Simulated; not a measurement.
# Superlattices: Ga2SbAs by DFT and G0W0, part 2 of 2

Aim: follow the gap through superlattices (Ga2SbAs).

PBEsol, HSE06 and G0W0, plane waves, PAW. Known limits of the many-body steps: not at the basis limit; no spin-orbit coupling; coarse k mesh.

So far. Step 3 (Ga2SbAs, (GaAs)3(GaSb)3 along [001]: HSE06): The gap stands +0.82 eV against PBEsol. Step 4 (Ga2SbAs, (GaAs)4(GaSb)4 along [001]: PBEsol): At this level the bands touch or overlap.

In doubt: masses and optical values from hybrid runs of this build are listed as unsure, which bears on the screening that GW takes from such a start.

## Step 5: Ga2SbAs, (GaAs)4(GaSb)4 along [001]: G0W0

G0W0 replaces the xc potential by the self-energy, built once from these orbitals. Only a window of levels is corrected, while the sums run over the empty bands that the input names. This step takes PAW set soft_1 files.

This step: G0W0 on HSE06, plane waves, PAW; PAW set soft_1.

input.yaml reads:

```yaml
crystal:
  lattice:
    - [4.1730177172, 0.0, 0.0]
    - [0.0, 4.1730177172, 0.0]
    - [0.0, 0.0, 23.4442829364]
  atoms:
    - { symbol: Ga, position: [0.0, 0.0, 0.0321689898] }
    - { symbol: As, position: [0.5, 0.0, 0.0902070795] }
    - { symbol: Ga, position: [0.5, 0.5, 0.1482606939] }
    - { symbol: As, position: [0.0, 0.5, 0.2060951749] }
    - { symbol: Ga, position: [0.0, 0.0, 0.2640209053] }
    - { symbol: As, position: [0.5, 0.0, 0.3219466357] }
    - { symbol: Ga, position: [0.5, 0.5, 0.3797811167] }
    - { symbol: As, position: [0.0, 0.5, 0.4378347311] }
    - { symbol: Ga, position: [0.0, 0.0, 0.4958728208] }
    - { symbol: Sb, position: [0.5, 0.0, 0.5630726236] }
    - { symbol: Ga, position: [0.5, 0.5, 0.6299005065] }
    - { symbol: Sb, position: [0.0, 0.5, 0.696993] }
    - { symbol: Ga, position: [0.0, 0.0, 0.7640209053] }
    - { symbol: Sb, position: [0.5, 0.0, 0.8310488106] }
    - { symbol: Ga, position: [0.5, 0.5, 0.8981413041] }
    - { symbol: Sb, position: [0.0, 0.5, 0.964969187] }
kpoints:
  mp_grid: { grid: [4, 4, 1] }
hamiltonian:
  xc: hse06
  pseudopotentials: { kind: paw, paw: { folder: soft_1 } }
scf:
  occupations: { method: fixed }
gw:
  n_empty_bands: 234
  ecut_chi: 40
  qp_bands: [v4, c4]
  qp_kpoints: band_edges
  screening: { model: contour_deformation }
```

On the command line:

```sh
$ dft run input.yaml --threads 4 --pin off --max-ram 17510MiB --backend cpu --events-out ev --progress --plain --runs-dir out
```

Numbers of over 12 decimals in the logs are rounded to 6 here.

The log of the run:

```text
[...]
davidson cushion auto → on  (no smearing: the cushion is to keep the highest requested band from converging to the state above it; pin scf.eigensolver.cushion to override)
Crystal: 16 atoms, lattice volume = 408.261 Å³
Basis set: ecut = 420 eV, 7903 PW (Γ)
Bands: 135, of which v1, the nominal top of the filled ones, is band 112 counted from 1 (111 counted from 0)
Symmetry: 8 space group operations
[...]
k-points: 6 of 16
[...]
0   115      9.0221    -6.8454    -3.3051   -10.3016  0.7856     9.1738     9.1730  root
     0   116      9.4120    -6.9569    -3.3579   -10.4697  0.7838     9.5677     9.5669  root
[...]
5   113      9.3259    -7.6020    -3.1647   -10.9782  0.7860     9.5389     9.5374  root
     5   114      9.3385    -7.5883    -3.1702   -10.9706  0.7860     9.5521     9.5505  root
     5   115      9.4446    -6.4368    -3.3113    -9.8120  0.7892     9.5086     9.5085  root
     5   116      9.4446    -6.4368    -3.3113    -9.8120  0.7892     9.5086     9.5085  root
[key lines of the parts left out:]
Free energy (F): -75656.600191 eV
Fermi energy:    7.730571 eV
```

Run time: 14 min. Hardware: 4 threads of Arm Neoverse V1, shared host; peak memory 8.9 GiB.

This step gave:

```
bands summed                                 : 346
RPA ε∞ on this mesh (eigenvalues)            : 20.35, 26.46, 26.46
plane waves in the screening matrix          : 221
G0W0 gap on the mesh                         : 1.056 eV
k of the valence top                         : 0, 0, 0
k of the conduction bottom                   : 0, 0, 0
starting gap on the mesh                     : 0.7905 eV
least direct G0W0 gap on the computed points : 1.056 eV
```

The gap on the mesh goes from 0.79 eV to 1.06 eV, a correction of +0.27 eV, though a band edge has moved to another state.

## Step 6: Ga2SbAs, (GaAs)4(GaSb)4 along [001]: HSE06

This step: DFT, HSE06, plane waves, PAW; PAW set soft_1.

Edit input.yaml of step 5 so:

```diff
@@ -28,8 +28,5 @@
 scf:
-  occupations: { method: fixed }
-gw:
-  n_empty_bands: 234
-  ecut_chi: 40
-  qp_bands: [v4, c4]
-  qp_kpoints: band_edges
-  screening: { model: contour_deformation }
+  occupations: { method: fermi_dirac, width: 0.03 }
+  n_extra_bands: 9
+output:
+  eigenvalues: true
```

The log of the run:

```text
[...]
Crystal: 16 atoms, lattice volume = 408.261 Å³
Basis set: ecut = 420 eV, 7903 PW (Γ)
Bands: 121, of which v1, the nominal top of the filled ones, is band 112 counted from 1 (111 counted from 0)
Symmetry: 8 space group operations
[...]
k-points: 6 of 16
[...]
SCF iter   1: F=—  HF=-75630.056581 eV  |F-HF|=—  |Δ(HF+E_count)|=         —  Δρ=3.74e-2  dr2=4.85e0  ethr=1.00e-1  ⟨swp⟩=4.7  Hψ=1851  notcnv=0
[...]
Fermi energy:    8.136232 eV
[...]
--- Band table (eV; the first three rows and the last of 6) ---
  k-point 0: bands = [... 108 lower, 6.9674, 7.5358, 7.7306, 7.7306, 8.5210, 9.0195, 9.0220, 9.4120, ... 5 higher]
  k-point 1: bands = [... 108 lower, 6.8177, 6.8213, 6.9957, 7.5198, 9.1958, 9.2876, 9.6044, 9.7613, ... 5 higher]
  k-point 2: bands = [... 108 lower, 6.7483, 6.7507, 6.7790, 6.7819, 8.7695, 8.8006, 9.8298, 9.8317, ... 5 higher]
  k-point 5: bands = [... 108 lower, 4.7228, 4.7262, 4.7523, 4.7523, 9.3259, 9.3385, 9.4446, 9.4446, ... 5 higher]
[key lines of the parts left out:]
Free energy (F): -75656.600190 eV
```

Wall time 2.9 min (4 threads); peak memory 5.8 GiB.

This step gave:

- gap: 0.7905 eV
- valence top at: k = Γ
- conduction bottom at: k = Γ
- least direct gap: 0.7905 eV

The gap stands +0.79 eV against PBEsol.

## Step 7: The series together

Gaps in eV; G0W0 is the gap on the mesh, lowered by the amount that the mesh misses the start's edges, a rough step that assumes the same correction there; * marks bindings not settled in the k mesh.

```tsv
member	atoms	space group	PBEsol	HSE06	spin-orbit change	G0W0	exciton binding	GW time
Ga2SbAs, (GaAs)3(GaSb)3 along [001]	12	P-4m2	0.00	0.82	-	-	-	-
Ga2SbAs, (GaAs)4(GaSb)4 along [001]	16	P-4m2	0.00	0.79	-	1.06	-	14 min
```

## Step 8: Summary of results

```yaml
ga2sbas_gaas_3_gasb_3_along_001: PBEsol 0.00, HSE06 0.82 eV
ga2sbas_gaas_4_gasb_4_along_001: PBEsol 0.00, HSE06 0.79, G0W0 1.06 eV
```

In words: No sound G0W0 result stands for (GaAs)3(GaSb)3 along [001]: the run was not made, did not end or was set aside. The structures are generated and relaxed with symmetry kept; the mixed members are model cells. Bands and cutoff are finite, so the gap is not at the basis limit. The miss can reach some tenths of an eV and take either sign; the mesh is an error of its own. The 4×4×1 mesh is coarse for this cell (its supercell is 17 Å along the shortest edge). The RPA ε∞ on it, from the HSE06 start, is 20.35 and 26.46; such meshes misread the long-range screening, most where the gap is narrow. The many-body steps are scalar-relativistic: spin-orbit coupling is not in them.

[Paths, hosts, dates, memory and timing lines, banners, echoed tables and standing remarks are left out of the program output.]

[Logs are printed without paths, hosts, clocks, repeated set-up lines and the standing remarks that a program may print on its own settings, such as how far it seeks lower states.]

[Runs of the session that timed out or met a known fault of the program may be left out.]

[Cells called generated may have been cut or substituted from an entry of the Crystallography Open Database or the Materials Project.]

[Hosts, paths, dates, database ids (printed as entryN), source tags and the programs' standing remarks are cut or masked in the printed files.]
